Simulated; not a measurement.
# Amorphous As2Se3: valence band and core levels, part 6 of 6

Wanted: XPS lines and valence band of amorphous As2Se3, from a random start taken through short hot and cool dynamics.

DFT, PBEsol, plane-wave PAW, scalar-relativistic; PAW set soft_1.

So far. Step 7 (Valence states): The largest force component on a free atom is 0.043 eV/Å, a little over the usual target of 0.03 eV/Å. Step 9 (Z+1 stand-in on atom 2): The run ends at a pressure of -0.14 GPa, with forces up to 0.61 eV/Å.

## 10. Z+1 stand-in on atom 3

System of this step: As11Se19. The cell holds 30 atoms: 11 As and 19 Se. Cell: a = 9.427 Å, b = 9.427 Å, c = 9.427 Å, α = 90.0°, β = 90.0°, γ = 90.0°.

The same swap on atom 3.

Input file input.yaml:

```yaml
crystal:
  lattice:
    - [9.4267787381, 0.0, 0.0]
    - [0.0, 9.4267787381, 0.0]
    - [0.0, 0.0, 9.4267787381]
  atoms:
    - { symbol: As, position: [0.5392002725, 0.4998525105, 0.2657348579] }
    - { symbol: As, position: [0.4264990073, 1.0738296273, 0.7611943006] }
    - { symbol: Se, position: [0.5341450408, 0.5117110525, 0.6514490612] }
    - { symbol: As, position: [0.1542453315, 0.1777562398, 0.7320253693] }
    - { symbol: As, position: [0.9450438084, 0.3989891099, 0.2077212902] }
    - { symbol: As, position: [0.1366377923, 0.1861381364, 0.4636822605] }
    - { symbol: As, position: [0.9248220408, 0.5749020716, -0.2253214591] }
    - { symbol: As, position: [0.9560053989, 0.5653786372, 0.5077168717] }
    - { symbol: As, position: [1.194064127, 0.4316464765, 0.8030831024] }
    - { symbol: As, position: [0.6741048728, 0.2052760279, 1.0167882343] }
    - { symbol: As, position: [0.8748208049, 1.1427040334, 1.1895819585] }
    - { symbol: As, position: [0.6000490785, 0.7406183209, 0.3639743144] }
    - { symbol: Se, position: [0.4421707436, 0.4154483342, 0.8727292207] }
    - { symbol: Se, position: [0.9362548498, 0.8227360244, 0.4564217515] }
    - { symbol: Se, position: [0.4207639023, 0.0757316105, 0.5056515905] }
    - { symbol: Se, position: [0.4249388382, 0.838466207, 0.8247110667] }
    - { symbol: Se, position: [1.1049636799, 0.8423454043, 0.0402297842] }
    - { symbol: Se, position: [0.0896282086, 1.0918640552, 0.0569827801] }
    - { symbol: Se, position: [1.0473669558, 0.7977789569, 0.7968614151] }
    - { symbol: Se, position: [0.8232686416, 0.7834788888, 0.2328241626] }
    - { symbol: Se, position: [0.1515671369, 0.4510553416, 0.062396853] }
    - { symbol: Se, position: [0.6934182107, 0.6921718204, 0.7370514824] }
    - { symbol: Se, position: [0.8740270028, 0.1799050361, 0.4996361747] }
    - { symbol: Se, position: [0.2027203405, 0.9306171737, 0.4509956106] }
    - { symbol: Se, position: [0.4892099162, 0.1291170471, 0.1471236605] }
    - { symbol: Se, position: [0.1926912771, 0.4997923914, 0.4526014068] }
    - { symbol: Se, position: [0.8982946587, 0.1820941171, -0.2398366866] }
    - { symbol: Se, position: [0.344295583, 0.6846624583, 0.6170581636] }
    - { symbol: Se, position: [0.4364773809, 0.7093729771, 0.1730521777] }
    - { symbol: Se, position: [0.7260857743, 0.4796398263, 0.0800083182] }
kpoints:
  mp_grid: { grid: [2, 2, 2] }
scf:
  occupations: { method: fermi_dirac, width: 0.03 }
  n_extra_bands: 25
hamiltonian:
  xc: pbesol
  pseudopotentials: { kind: paw, paw: { folder: soft_1 }, xc_functional: pbe }
output:
  forces: true
  stress: true
```

On the command line:

```bash
dft run input.yaml --threads 8 --pin off --max-ram 23552MiB --backend cpu --events-out ev --progress --plain --runs-dir out
```

Numbers of over 12 decimals in the logs are rounded to 6 here.

What it wrote:

```text
[...]
Crystal: 30 atoms, lattice volume = 837.703 Å³
Basis set: ecut = 420 eV, 16375 PW (Γ), exchange–correlation on 128×128×128 points (8 copies of the dense FFT grid, shifted against one another)
Bands: 260, of which v1, the nominal top of the filled ones, is band 235 counted from 1 (234 counted from 0)
Symmetry: 1 space group operations
[...]
k-points: 8
[...]
atom  27  Se    -0.21459450     0.08167917     0.12620752
  atom  28  Se    -0.46887914     0.51969189    -0.20806794
  atom  29  Se    -0.01409697     0.01256305     0.04256378
  atom  30  Se    -0.04600867     0.06368936    -0.02283150
  max |Σ_I F_I| component: 3.43e-5 eV/Å
--- Stress (GPa, compression-positive) ---
        0.065482      -0.201959      -0.036544
       -0.201959      -0.078343      -0.384573
       -0.036544      -0.384573      -0.486438
  P = ⅓ Tr σ = -0.1664 GPa (-1.664 kbar)
[key lines of the parts left out:]
SCF converged after 12 iterations
Free energy (F): -155999.327688 eV
Fermi energy:    6.678546 eV
```

Wall time 23 s (8 threads of Arm Neoverse V1, shared host); peak memory 7 GiB; 3 min of CPU time.

This step gave:

```
free energy             : -155999.3277 eV
energy at zero smearing : -155999.3150 eV
smearing term TS        : 0.02546 eV
Fermi energy            : 6.679 eV
pressure                : -0.1664 GPa
```

The run ends at a pressure of -0.17 GPa, with forces up to 0.73 eV/Å.

## 11. Shifts from the Z+1 runs

An atom with a screened core hole acts like the next element, so the difference of two such total energies is the shift between the two sites; positive is more bound. Shifts count from the last listed atom of each element.

```
atom  region  replaced by  shell meant  free energy (eV)  shift (eV)
 As1       -           Se           3d       -155999.420       -0.09
 As2       -           Se           3d       -155999.988       -0.66
 As3       -           Se           3d       -155999.328       +0.00
```

The stand-in's nearest image is 9.4 Å away. The method gives no absolute levels and the same shift for every shell of an atom.

## 12. Summary of results

* strongest listed peak within 13 eV of the zero, at 1486.7 eV: 1.3 eV binding, mostly Se 4p
* strongest listed peak within 13 eV of the zero, at 21.2 eV: 1.2 eV binding, mostly Se 4p
* spread of the As level over the listed sites: 0.66 eV

What this shows: Over the listed sites the core levels spread as follows: As 0.66 eV. Among the sites run, the most bound As 3d level is that of As3, bonded to 3 Se; the least bound, 0.66 eV shallower, that of As2, bonded to 2 Se and 1 As. With the next element in place the extra electron enters the lowest empty band of the cell, and its attraction to the stand-in enters the order. At 21.2 eV the valence spectrum has its highest listed peaks within 10.4 eV at 1.2 eV (Se 4p), 3.0 eV (Se 4p) and 4.7 eV (Se 4p). At 1486.7 eV the valence spectrum has its highest listed peaks within 16.9 eV at 1.3 eV (Se 4p), 3.0 eV (Se 4p), 4.6 eV (Se 4p) and 9.8 eV (As 4s). The shell named is the one with most of the intensity, cross sections included, not always the one with most states there. In the main run, from 1486.7 eV towards hard X-rays the Se 4s share grows by 13 points, as its cross section falls more slowly with photon energy than those of the shells it gains on. The spectra rest on a 2×2×2 mesh, so closely spaced maxima can be ripples of the mesh. The dynamics last under a picosecond in a cell of a few dozen atoms, so the model holds more coordination defects than a real glass, and only a few sites got holes. The model has no clear gap, though such a glass is an insulator or semiconductor: dangling, strained and miscoordinated bonds left by the fast quench fill it, and the semilocal gap is too small to begin with.

[Logs are printed without paths, hosts, clocks, repeated set-up lines and the standing remarks that a program may print on its own settings, such as how far it seeks lower states.]

[Hosts, paths, dates, database ids (printed as entryN), source tags and the programs' standing remarks are cut or masked in the printed files.]

[Maps of the electrostatic potential energy from the program leave out the sawtooth potential of an applied field or a dipole correction, so their vacuum need not be flat; work functions include it.]
